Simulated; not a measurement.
# PtSeS monolayer, Janus: optical mode 6 A1 to A' against strain, fitted and tested on a withheld row

System: PtSeS monolayer, Janus, 1 Pt, 1 S and 1 Se in the cell.

Method: DFT PBEsol, scalar-relativistic, plane waves, PAW; PAW set soft_1. Settings shared by all rows: cutoff 420 eV. The width is clamped, so the contraction across the strain that a free sheet shows is left out. These are harmonic frequencies at zero temperature: anharmonic shifts, linewidths and thermal expansion are left out. Spin-orbit coupling is left out, which can matter for the heavy elements here. The starting cell was built on a prototype and not taken from a measurement. The PAW files were made for PBE; the program adapts parts of them to the functional of the run, but their partial waves stay those of PBE, an approximation that was not tested in this session. Only the zone centre was solved, so an instability at another wavevector cannot show here.

Optical modes are counted from below at rest and tracked from member to member by their patterns, and modes that stay within 0.3 cm⁻¹ of each other stand once; the cell is clamped and the atoms are relaxed.

Results; the value marked ? is withheld:

```csv
strain (%),optical mode 6 A1 to A' (cm⁻¹)
-3,324.72
-2,?
-1,321.59
0,319.88
1,318.06
2,316.15
3,314.13
4,312.02
5,309.83
```

What optical mode 6 A1 to A' should the row at strain = -2 % hold? Fit a suitable law to the other rows.

**Law.** A mode that keeps its pattern shifts smoothly with strain, linearly at first; a cubic holds the slope and its change. In symbols, ω = c0 + c1 x + c2 x² + c3 x³, x in %, with optical mode 6 A1 to A' in cm⁻¹.

**Fit.** Least squares on 8 rows gives c0 = 319.878, c1 = -1.7676, c2 = -0.050251 and c3 = 3.4822e-4.

```csv
strain (%),computed,fit,computed − fit
-3,324.72,324.719,0.001
-1,321.59,321.595,-0.005
0,319.88,319.878,0.002
1,318.06,318.060,0.000
2,316.15,316.145,0.005
3,314.13,314.132,-0.002
4,312.02,312.026,-0.006
5,309.83,309.827,0.003
```

At zero strain the mode shifts by -1.77 cm⁻¹, or -0.553 %, for each percent of strain.

**Prediction.** At strain = -2 % the law predicts 323.209 cm⁻¹. The computed value is 323.20 cm⁻¹, 0.009 below the prediction (under 0.1 % of it). The row lies between fitted rows, so this is an interpolation. The miss is 2.6 times the rms residual of the fit, 0.004.

Wall times in the study that this comes from, which may hold more runs than are used here (PBEsol, PtSeS, 3 atoms, cutoff 420 eV), all on 4 threads of Arm Neoverse V2, shared host:

| run | k-mesh | runs | wall time |
| --- | --- | --- | --- |
| cell relaxation | 6×6×1 | 1 | 11 s |
| cell relaxation | 9×9×1 | 2 | 9.7 to 12 s each |
| DFPT phonons | 9×9×1 | 9 | 49 to 77 s each |
| relaxation of atoms | 9×9×1 | 8 | 24 to 30 s each |

[Logs are printed without paths, hosts, clocks, repeated set-up lines and the standing remarks that a program may print on its own settings, such as how far it seeks lower states.]

[Hosts, paths, dates, database ids (printed as entryN), source tags and the programs' standing remarks are cut or masked in the printed files.]
